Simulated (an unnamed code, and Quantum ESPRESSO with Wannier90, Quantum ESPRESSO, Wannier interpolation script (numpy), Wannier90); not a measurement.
# honeycomb Ge sheet capped with I on both sides in the unnamed code and in Quantum ESPRESSO with Wannier90

The same cell of honeycomb Ge sheet capped with I on both sides goes through two programs. Which numbers are robust?

Program: unnamed code, and Quantum ESPRESSO with Wannier90. Level of theory: PBE, plane waves, spinors with spin–orbit coupling; Wannier interpolation. Results are calculated unless marked as measured.

### 1. Set-up

The cell holds 4 atoms: 2 Ge and 2 I. Its edges and angles: a = 4.310 Å, b = 4.310 Å, c = 18.680 Å, α = 90.0°, β = 90.0°, γ = 120.0°. own sheet built from covalent radii, 13 A of vacuum; start for a relaxation. Vacuum lies along c.

Coordinates:

```cif
data_structure
_symmetry_space_group_name_H-M 'P 1'
_symmetry_Int_Tables_number 1
_cell_length_a 4.3097
_cell_length_b 4.3097
_cell_length_c 18.6800
_cell_angle_alpha 90.000
_cell_angle_beta 90.000
_cell_angle_gamma 120.000
_cell_volume 300.46
loop_
_atom_site_label
_atom_site_type_symbol
_atom_site_fract_x
_atom_site_fract_y
_atom_site_fract_z
_atom_site_occupancy
Ge1 Ge 0.33333 0.66667 0.51338 1
Ge2 Ge 0.66667 0.33333 0.48662 1
I3 I 0.33333 0.66667 0.65203 1
I4 I 0.66667 0.33333 0.34797 1
```

 

### 2. Coarse relaxation

The built sheet is only a guess, so atoms and in-plane cell are relaxed first, cheaply: no spin–orbit coupling and a coarse mesh. The height of the cell is held.

The input, input.yaml:

```yaml
crystal:
  lattice:
    - [4.309653, 0.0, 0.0]
    - [-2.154826, 3.732269, 0.0]
    - [0.0, 0.0, 18.68]
  atoms:
    - { symbol: Ge, position: [0.33333333, 0.66666667, 0.5133833] }
    - { symbol: Ge, position: [0.66666667, 0.33333333, 0.4866167] }
    - { symbol: I, position: [0.33333333, 0.66666667, 0.65203426] }
    - { symbol: I, position: [0.66666667, 0.33333333, 0.34796574] }
kpoints:
  mp_grid: { grid: [5, 5, 1] }
scf:
  occupations: { method: fermi_dirac, width: 0.05 }
  max_iter: 100
  lower_state_search: "off"
hamiltonian:
  xc: pbe
  pseudopotentials: { kind: paw, paw: { folder: soft_1 } }
relax:
  adjacent_minimum: "off"
  f_tol: 0.05
  max_steps: 40
  cell: { fix: [c, alpha, beta] }
```

Command:

```console
dft run input.yaml --threads 4 --pin off --max-ram 10240MiB --backend cpu --events-out ev --progress --plain --runs-dir out
```

Numbers of over 12 decimals in the logs are rounded to 6 here.

Output:

```text
Engine: dft, aarch64-unknown-linux-gnu
Pseudopotentials: kind: paw
Pseudopotential: Ge, paw, valence charge 14, recommended cutoff 420 eV (normal), soft_1/Ge.paw
Pseudopotential: I, paw, valence charge 17, recommended cutoff 420 eV (normal), soft_1/I.paw
Functional definition: PBE
  parameter kappa = 0.804
  parameter beta = 0.066725
  exchange = pbe_x(kappa = kappa, mu = beta*pi^2/3)
[...]
cell:  # Å, volume = 301.0957 Å³
    - [4.314183, -2.8897853624140335e-7, 0]
    - [-2.157091, 3.736192, 0]
    - [0, 0, 18.68]
  atoms:
    - { symbol: Ge, position: [0.333333, 0.666667, 0.517836] }
    - { symbol: Ge, position: [0.666667, 0.333333, 0.482164] }
    - { symbol: I, position: [0.333333, 0.666667, 0.655193] }
    - { symbol: I, position: [0.666667, 0.333333, 0.344807] }
[key lines of the parts left out:]
SCF converged after 6 iterations
Free energy (F): -23616.587312 eV
Fermi energy:    -0.133823 eV
P = ⅓ Tr σ = 0.0069 GPa (0.069 kbar)
```

Wall time 6.4 s (4 threads of Arm Neoverse V1, shared host); peak memory 0.57 GiB; 23 s of CPU time.

Relaxation path:

```csv
step,energy less that of the first step (eV),largest force component (eV/Å),pressure (GPa),volume (Å³)
1,0.0000,0.6707,0.23,300.46
2,0.0209,0.4413,-0.41,296.51
3,-0.0569,0.0350,0.07,300.32
4,-0.0567,0.0652,-0.05,300.96
5,-0.0572,0.0034,0.01,301.10
6*,-0.0572,0.0034,0.01,301.10
```

Relaxation steps marked * repeat the geometry before them on a plane-wave basis chosen anew for their cell, so energy and pressure can jump there. Relaxation steps 2, 4 were tried and not accepted.

The run keeps the 12 symmetry operations that it works with, so distortions that break them were not tested.

```csv
cell as run,before,after,change
a (Å),4.310,4.314,+0.1 %
b (Å),4.310,4.314,+0.1 %
```

The atoms that moved most (Å, along periodic axes as changes of fractional coordinates times the final cell, across vacuum about the mean position):

```csv
atom,dx,dy,dz,length
Ge1,0.000,0.000,0.083,0.083
Ge2,0.000,0.000,-0.083,0.083
I4,0.000,0.000,-0.059,0.059
I3,0.000,0.000,0.059,0.059
```

Final coordinates:

```xyz
4
Lattice="4.3142 0.0000 0.0000 -2.1571 3.7362 0.0000 0.0000 0.0000 18.6800" Properties=species:S:1:pos:R:3
Ge    0.0000    2.4908    9.6732
Ge    2.1571    1.2454    9.0068
I     0.0000    2.4908   12.2390
I     2.1571    1.2454    6.4410
```

### 3. Relaxation

A finer mesh and a tighter force limit finish the relaxation; a new start also renews the basis for the changed cell.

input.yaml, the sections that differ from step 2:

```yaml
crystal:
  lattice:
    - [4.3141825174, -2.89e-07, 0.0]
    - [-2.1570910084, 3.7361918011, 0.0]
    - [0.0, 0.0, 18.68]
  atoms:
    - { symbol: Ge, position: [0.3333333333, 0.6666666667, 0.5178360865] }
    - { symbol: Ge, position: [0.6666666667, 0.3333333333, 0.4821639135] }
    - { symbol: I, position: [0.3333333333, 0.6666666667, 0.6551927795] }
    - { symbol: I, position: [0.6666666667, 0.3333333333, 0.3448072205] }
kpoints:
  mp_grid: { grid: [7, 7, 1] }
relax:
  adjacent_minimum: "off"
  f_tol: 0.01
  max_steps: 60
  cell: { fix: [c, alpha, beta] }
# scf, hamiltonian: as in step 2
```

Output:

```text
[...]
Crystal: 4 atoms, lattice volume = 301.096 Å³
Basis set: ecut = 420 eV, 5865 PW (Γ), exchange–correlation on 60×60×250 points (8 copies of the dense FFT grid, shifted against one another)
Bands: 38, of which v1, the nominal top of the filled ones, is band 31 counted from 1 (30 counted from 0)
Symmetry: 12 space group operations
[...]
k-points: 8 of 49
[...]
--- Relaxed structure (4 steps of the walk, 3 accepted, 1 SCFs on fresh bases) ---
[...]
cell:  # Å, volume = 300.1555 Å³
    - [4.307442, -2.8855920109759646e-7, 0]
    - [-2.153721, 3.730354, 0]
    - [0, 0, 18.68]
  atoms:
    - { symbol: Ge, position: [0.333333, 0.666667, 0.518285] }
    - { symbol: Ge, position: [0.666667, 0.333333, 0.481715] }
    - { symbol: I, position: [0.333333, 0.666667, 0.655474] }
    - { symbol: I, position: [0.666667, 0.333333, 0.344526] }
[key lines of the parts left out:]
SCF converged after 7 iterations
Free energy (F): -23616.601832 eV
Fermi energy:    -0.088794 eV
P = ⅓ Tr σ = -0.0108 GPa (-0.108 kbar)
```

The job ended after 7 s (4 threads; peak memory 0.6 GiB).

Relaxation path:

```csv
step,energy less that of the first step (eV),largest force component (eV/Å),pressure (GPa),volume (Å³)
1,0.0000,0.0691,-0.02,301.10
2,0.0002,0.0576,-0.05,299.80
3,-0.0001,0.0717,0.05,300.29
4,-0.0006,0.0035,-0.01,300.16
5*,-0.0006,0.0036,-0.01,300.16
```

Relaxation steps marked * repeat the geometry before them on a plane-wave basis chosen anew for their cell, so energy and pressure can jump there. Relaxation step 2 was tried and not accepted.

The run keeps the 12 symmetry operations that it works with, so distortions that break them were not tested.

```csv
cell as run,before,after,change
a (Å),4.314,4.307,-0.2 %
b (Å),4.314,4.307,-0.2 %
```

The relaxed structure:

```xyz
4
Lattice="4.3074 0.0000 0.0000 -2.1537 3.7304 0.0000 0.0000 0.0000 18.6800" Properties=species:S:1:pos:R:3
Ge    0.0000    2.4869    9.6816
Ge    2.1537    1.2435    8.9984
I     0.0000    2.4869   12.2443
I     2.1537    1.2435    6.4357
```

### 4. Self-consistent run, the unnamed code

A spin Hall current needs spin–orbit coupling here, so the states are spinors from the start. The run fixes the density and the energy scale for the windows of the Wannier step. A path through the zone is solved too, as a test for the model.

The input, input.yaml:

```yaml
crystal:
  lattice:
    - [4.3074417268, -2.886e-07, 0.0]
    - [-2.1537206135, 3.7303541051, 0.0]
    - [0.0, 0.0, 18.68]
  atoms:
    - { symbol: Ge, position: [0.3333333333, 0.6666666667, 0.5182853424] }
    - { symbol: Ge, position: [0.6666666667, 0.3333333333, 0.4817146576] }
    - { symbol: I, position: [0.3333333333, 0.6666666667, 0.6554737869] }
    - { symbol: I, position: [0.6666666667, 0.3333333333, 0.3445262131] }
kpoints:
  mp_grid: { grid: [6, 6, 1] }
  band_path:
    path:
      - [0.0, 0.0, 0.0]
      - [0.5, 0.0, 0.0]
      - [0.3333333333, 0.3333333333, 0.0]
      - [0.0, 0.0, 0.0]
    npoints: 15
scf:
  occupations: { method: fermi_dirac, width: 0.05 }
  n_extra_bands: 12
  max_iter: 120
  lower_state_search: "off"
hamiltonian:
  xc: pbe
  pseudopotentials: { kind: paw_fr, paw: { folder: soft_1 } }
magnetization:
  noncollinear: true
  spin_orbit: true
output:
  write_bands: true
  eigenvalues: true
checkpoint:
  write: ck
```

Output:

```text
[...]
non-collinear run that drives no moment, with spin-orbit: no starting moment large enough to seed its density (crystal.atoms[].spin), no starting occupations that ask for one, no magnetisation constraint and no magnetic field, so the semilocal B_xc is pinned to zero
Crystal: 4 atoms, lattice volume = 300.156 Å³
Basis set: ecut = 420 eV, 5841 PW (Γ)
[...]
k-point 0: bands = [... 58 lower, -0.6380, -0.6380, -0.3229, -0.3229, 0.1866, 0.1866, 1.5885, 1.5885, ... 8 higher]
  k-point 1: bands = [... 58 lower, -0.8908, -0.8908, -0.2196, -0.2196, 0.7473, 0.7473, 1.8368, 1.8368, ... 8 higher]
  k-point 2: bands = [... 58 lower, -1.2025, -1.2025, -0.5367, -0.5367, 0.7642, 0.7642, 2.1747, 2.1747, ... 8 higher]
  k-point 6: bands = [... 58 lower, -1.7990, -1.7990, -1.5482, -1.5482, 2.4734, 2.4734, 2.5420, 2.5420, ... 8 higher]
[key lines of the parts left out:]
SCF converged after 8 iterations
Magnetization: |M| = 0.0000 μB,  M = (+0.0000, +0.0000, +0.0000) μB
Free energy (F): -23622.918059 eV
Fermi energy:    0.029726 eV
```

The job ended after 53 s (4 threads; peak memory 1.8 GiB; 3.5 min of CPU time).

This step gave:

- Fermi energy: 0.02973 eV
- gap, the smaller of mesh and path: 0.315 eV

The run, held to time reversal, converged; its Fermi energy lies at 0.03 eV on this program's zero.

### 5. Topological invariants

The run restarts from the converged density, follows the filled states over planes of the zone, and reads parities where the symmetry of the state allows it.

input.yaml: that of step 4 with these lines changed.

```diff
@@ -12,9 +12,2 @@
   mp_grid: { grid: [6, 6, 1] }
-  band_path:
-    path:
-      - [0.0, 0.0, 0.0]
-      - [0.5, 0.0, 0.0]
-      - [0.3333333333, 0.3333333333, 0.0]
-      - [0.0, 0.0, 0.0]
-    npoints: 15
 scf:
@@ -30,6 +23,5 @@
   spin_orbit: true
+checkpoint:
+  read: ck
 output:
-  write_bands: true
-  eigenvalues: true
-checkpoint:
-  write: ck
+  topological_invariants: true
```

Output:

```text
[...]
Crystal: 4 atoms, lattice volume = 300.156 Å³
Basis set: ecut = 420 eV, 5841 PW (Γ)
Bands: 74, of which v1, the nominal top of the filled ones, is band 62 counted from 1 (61 counted from 0)
Symmetry: 12 space group operations + 12 with time reversal
[...]
k-points: 7 of 36
[...]
--- Topological invariants of the lowest 62 bands, as many as the electrons (of this functional, at the state reached) ---
  two sampled axes: the sheet's index is ν = 1
  bands 62 and 63 are separated throughout the plane, as estimated from the states at the SCF's k-points
  smallest direct gap kept (no minimum is searched for): 0.4037 eV, known to 1.2e-3 eV, at k = (0.0417, 0.0417, 0.0000) in reciprocal vectors
  plane       ν
  k3 = 0      1
[key lines of the parts left out:]
Converged-ψ floor refinement (derivative, response, wavefunction or occupation consumer): ⟨swp⟩=7.6  Hψ=2179  notcnv=0
SCF converged after 3 iterations
Magnetization: |M| = 0.0000 μB,  M = (+0.0000, +0.0000, +0.0000) μB
Free energy (F): -23622.918059 eV
Fermi energy:    0.029728 eV
```

Elapsed: 54 s, on 4 threads; peak memory 1.6 GiB; 3.3 min of CPU time.

Planes of the zone:

```csv
normal,place,result
b3,centre,ν = 1
```

Odd-parity filled bands at the time-reversal-invariant points:

```csv
k,odd bands
"(0.0, 0.0, 0.0)",30
"(0.0, 0.5, 0.0)",32
"(0.5, 0.0, 0.0)",32
"(0.5, 0.5, 0.0)",32
```

The Z₂ index is 1: the filled bands are those of a quantum spin Hall system, with protected edge states across the direct gap.

### 6. Overlaps and projections

Hall sums need up to millions of k-points, far too many to solve directly. Wannier functions carry the Hamiltonian from a coarse mesh to any point. States in the frozen window are kept exactly on the mesh, and the wide outer window gives the s and p orbitals states to project on.

Trial orbitals: Ge 4s, Ge 4p, I 5s and I 5p (32 spinor functions). The windows are counted from the Fermi energy of the run before: outer to 10.7 eV above it, frozen to 3.2 eV.

input.yaml: that of step 5 with these lines changed.

```diff
@@ -26,2 +26,10 @@
 output:
-  topological_invariants: true
+  wannier:
+    kmesh: [4, 4, 1]
+    projections:
+      - { species: Ge, l: s, shell: 4 }
+      - { species: Ge, l: p, shell: 4 }
+      - { species: I, l: s, shell: 5 }
+      - { species: I, l: p, shell: 5 }
+    seedname: w
+    disentanglement: { window: [-13.09, 10.76], frozen_window: [-13.09, 3.19] }
```

Output:

```text
[...]
Crystal: 4 atoms, lattice volume = 300.156 Å³
Basis set: ecut = 420 eV, 5841 PW (Γ)
Bands: 74, of which v1, the nominal top of the filled ones, is band 62 counted from 1 (61 counted from 0)
Symmetry: 12 space group operations + 12 with time reversal
[...]
k-points: 7 of 36
Projection manifold: j_resolved (fully-relativistic pseudo-atomic orbitals)
[...]
k-point 0: bands = [... 58 lower, -0.6380, -0.6380, -0.3229, -0.3229, 0.1866, 0.1866, 1.5885, 1.5885, ... 8 higher]
  k-point 1: bands = [... 58 lower, -0.8907, -0.8907, -0.2196, -0.2196, 0.7473, 0.7473, 1.8368, 1.8368, ... 8 higher]
  k-point 2: bands = [... 58 lower, -1.2024, -1.2024, -0.5367, -0.5367, 0.7642, 0.7642, 2.1747, 2.1747, ... 8 higher]
  k-point 6: bands = [... 58 lower, -1.7989, -1.7989, -1.5481, -1.5481, 2.4733, 2.4733, 2.5419, 2.5419, ... 8 higher]
[key lines of the parts left out:]
SCF converged after 3 iterations
Magnetization: |M| = 0.0000 μB,  M = (+0.0000, +0.0000, +0.0000) μB
Free energy (F): -23622.918059 eV
Fermi energy:    0.029728 eV
```

The job ended after 78 s (4 threads; peak memory 1.9 GiB; 5.1 min of CPU time).

The run warns that some states missed the solver's threshold; the test on the path below shows whether that reached the model.

The run wrote the overlaps, projections and energies for the next step.

### 7. Sums over the zone

The spin Berry curvature peaks sharply where spin–orbit coupling splits states near the Fermi energy, so the sum is repeated on finer meshes, and a temperature smooths the occupation step.

A script picks the subspace from the projections, lowers the spread by a short descent, and takes spin and orbital operators from the orthonormalised projections. Pairs of states closer than 0.02 eV are damped in the spin and orbital sums (the key broadening serves the optics alone). Meshes are rounded to multiples of the Wannier mesh, and the results are averaged over the point group, which imposes its zeros and equalities. The tops of the windows are set anew from the energies on the Wannier mesh. The cell holds 18.7 Å along the normal, vacuum included. Logs give S/cm of that cell; tables and results give the sheet's conductance, and components with a current or field along the normal have no meaning.

The input, berry.in:

```
seed = w
model = projections
fermi_energy = 0.02896
temperature = 300
threads = 4
meshes = 44 44 1  92 92 1  140 140 1
reduce_mesh = true
outer_window = -13.09 10.60
frozen_window = -13.09 3.19
subspace_iterations = 15
spread_steps = 150
start = atomic
broadening = 0.1
bands_file = bands.tsv
path = 0 0 0  0.5 -0 -0  0.33333333 0.33333333 0  0 0 0
check_window = 1.66
```

Command:

```console
python berry.py berry.in
```

Output:

```text
Wannier interpolation of Berry-phase quantities

 bands 106, functions 32, k-points 16 (4 4 1), neighbours 8
 states in the outer window: 60 to 64; frozen: 26 to 30
 subspace: Omega_I = 46.2471 A^2 after 15 iterations; least singular value of the projections 4.40e-01; spread descent 119 steps; share on the trial orbitals 0.9884
 total spread 55.3978 A^2
   n      centre (A)                     spread (A^2)
   1   -0.5840    2.8240    9.9184     1.8434
   2   -0.5840    2.8240    9.9184     1.8434
   3    2.7378    0.9063    8.7616     1.8434
   4    2.7378    0.9063    8.7616     1.8434
   5    0.0000    2.4870    8.9540     1.9559
   6    0.0000    2.4870    8.9540     1.9559
[...]
sums are averaged over 24 operations of the point group (12 with time reversal)

 bands on the path within 1.66 eV of the Fermi level: miss against the run's own, r.m.s. 25.4 meV, largest 98 meV (586 levels)
 model ready after 3 s

 anomalous Hall conductivity at the Fermi level (S/cm)
   mesh            T = 0: yz          zx          xy    |  T: yz          zx          xy       seconds   points summed
   44   44    1          0.0         0.0         0.0  |         0.0         0.0         0.0       1.1      1936
   92   92    1          0.0         0.0         0.0  |         0.0         0.0         0.0       0.5       896
  140  140    1          0.0         0.0         0.0  |         0.0         0.0         0.0       1.1      1920
 mesh 44 44 1: spin Hall z:xy x:yz y:zx     204.8       2.3     -14.2; orbital    -180.4     -17.9    -132.8; Nernst   0.000   0.000   0.000
 mesh 92 92 1: spin Hall z:xy x:yz y:zx     208.0       2.2     -14.5; orbital    -180.6     -18.2    -134.8; Nernst   0.000   0.000   0.000
 mesh 140 140 1: spin Hall z:xy x:yz y:zx     208.0       2.2     -14.5; orbital    -180.6     -18.2    -134.8; Nernst   0.000   0.000   0.000
 largest part removed by the averaging on the shifted mesh 44 44 1 (noise of model and mesh): ahc 0, shc 0, ohc 3

 at the Fermi level, T = 300 K: states below 22.000, density of states 0.009 /eV a cell
[...]
plasma energies xx yy zz (eV):    0.042    0.042    0.000
[...]
spin Hall conductivity ((hbar/e) S/cm); rows current, columns field
   x        -9.2        0.0        0.0
             0.0        9.2        2.2
             0.0       14.5        0.0
   y         0.0        9.2       -2.2
             9.2        0.0        0.0
           -14.5        0.0        0.0
   z         0.0      208.0        0.0
          -208.0        0.0        0.0
             0.0        0.0        0.0
 orbital (atom-centred) Hall conductivity ((hbar/e) S/cm); rows current, columns field
   x       -21.8        0.0        0.0
             0.0       21.8      -18.2
             0.0      134.8        0.0
   y         0.0       21.8       18.2
            21.8        0.0        0.0
          -134.8        0.0        0.0
   z         0.0     -180.6        0.0
           180.6        0.0        0.0
             0.0        0.0        0.0
[...]
done after 6 s
```

Elapsed: 6.3 s, on 4 threads; peak memory 0.18 GiB; 14 s of CPU time.

The model follows the run's bands within 1.66 eV of the Fermi energy to 25 meV r.m.s. and 98 meV at worst, inside the 50 and 400 meV that were set as limits.

On the meshes from coarse to fine the spin Hall component z:xy at 300 K reads 0.988, 1.003 and 1.003 (hbar/e) e²/h. The last step changes it by under 1 %, so at the Fermi energy the sum has settled for this model.

T = 300 K, mesh [140, 140, 1]. The spin Hall conductivity, z:xy by shift of the Fermi energy, zero at the neutral filling:

shift of the Fermi energy (eV), spin Hall conductivity, z:xy ((hbar/e) e²/h) and a bar from the least value:
```
    -1.50       0.73 ########################
    -1.35       0.65 ######################
    -1.20       0.58 #####################
    -1.05       0.41 #################
    -0.95       0.12 ###########
    -0.80      -0.38 
    -0.65      -0.20 ####
    -0.50      -0.22 ####
    -0.35      -0.21 ####
    -0.20       0.31 ###############
    -0.05       0.99 ##############################
     0.00       1.00 ##############################
     0.05       1.00 ##############################
     0.20       0.84 ##########################
     0.35       0.45 ##################
     0.50       0.26 ##############
     0.65       0.17 ############
     0.80       0.12 ###########
     0.95       0.08 ##########
     1.05       0.08 ##########
     1.20       0.07 ##########
     1.35       0.08 ##########
     1.50       0.08 ##########
```

[end of part 1 of 2]

[Logs and program files are shortened in this print: banners, set-up blocks, solver, clock and traceback lines can be left out without a mark of their own.]

[Logs are printed without paths, hosts, clocks, repeated set-up lines and the standing remarks that a program may print on its own settings, such as how far it seeks lower states.]

[Hosts, paths, dates, database ids (printed as entryN), source tags and the programs' standing remarks are cut or masked in the printed files.]

[Where a cell is said to come from a database of computed structures, the database is the Materials Project.]

[Lattice constants of own cells that a recipe calls measured were typed without a cited source.]

[This study's Quantum ESPRESSO runs used version 7.5.]
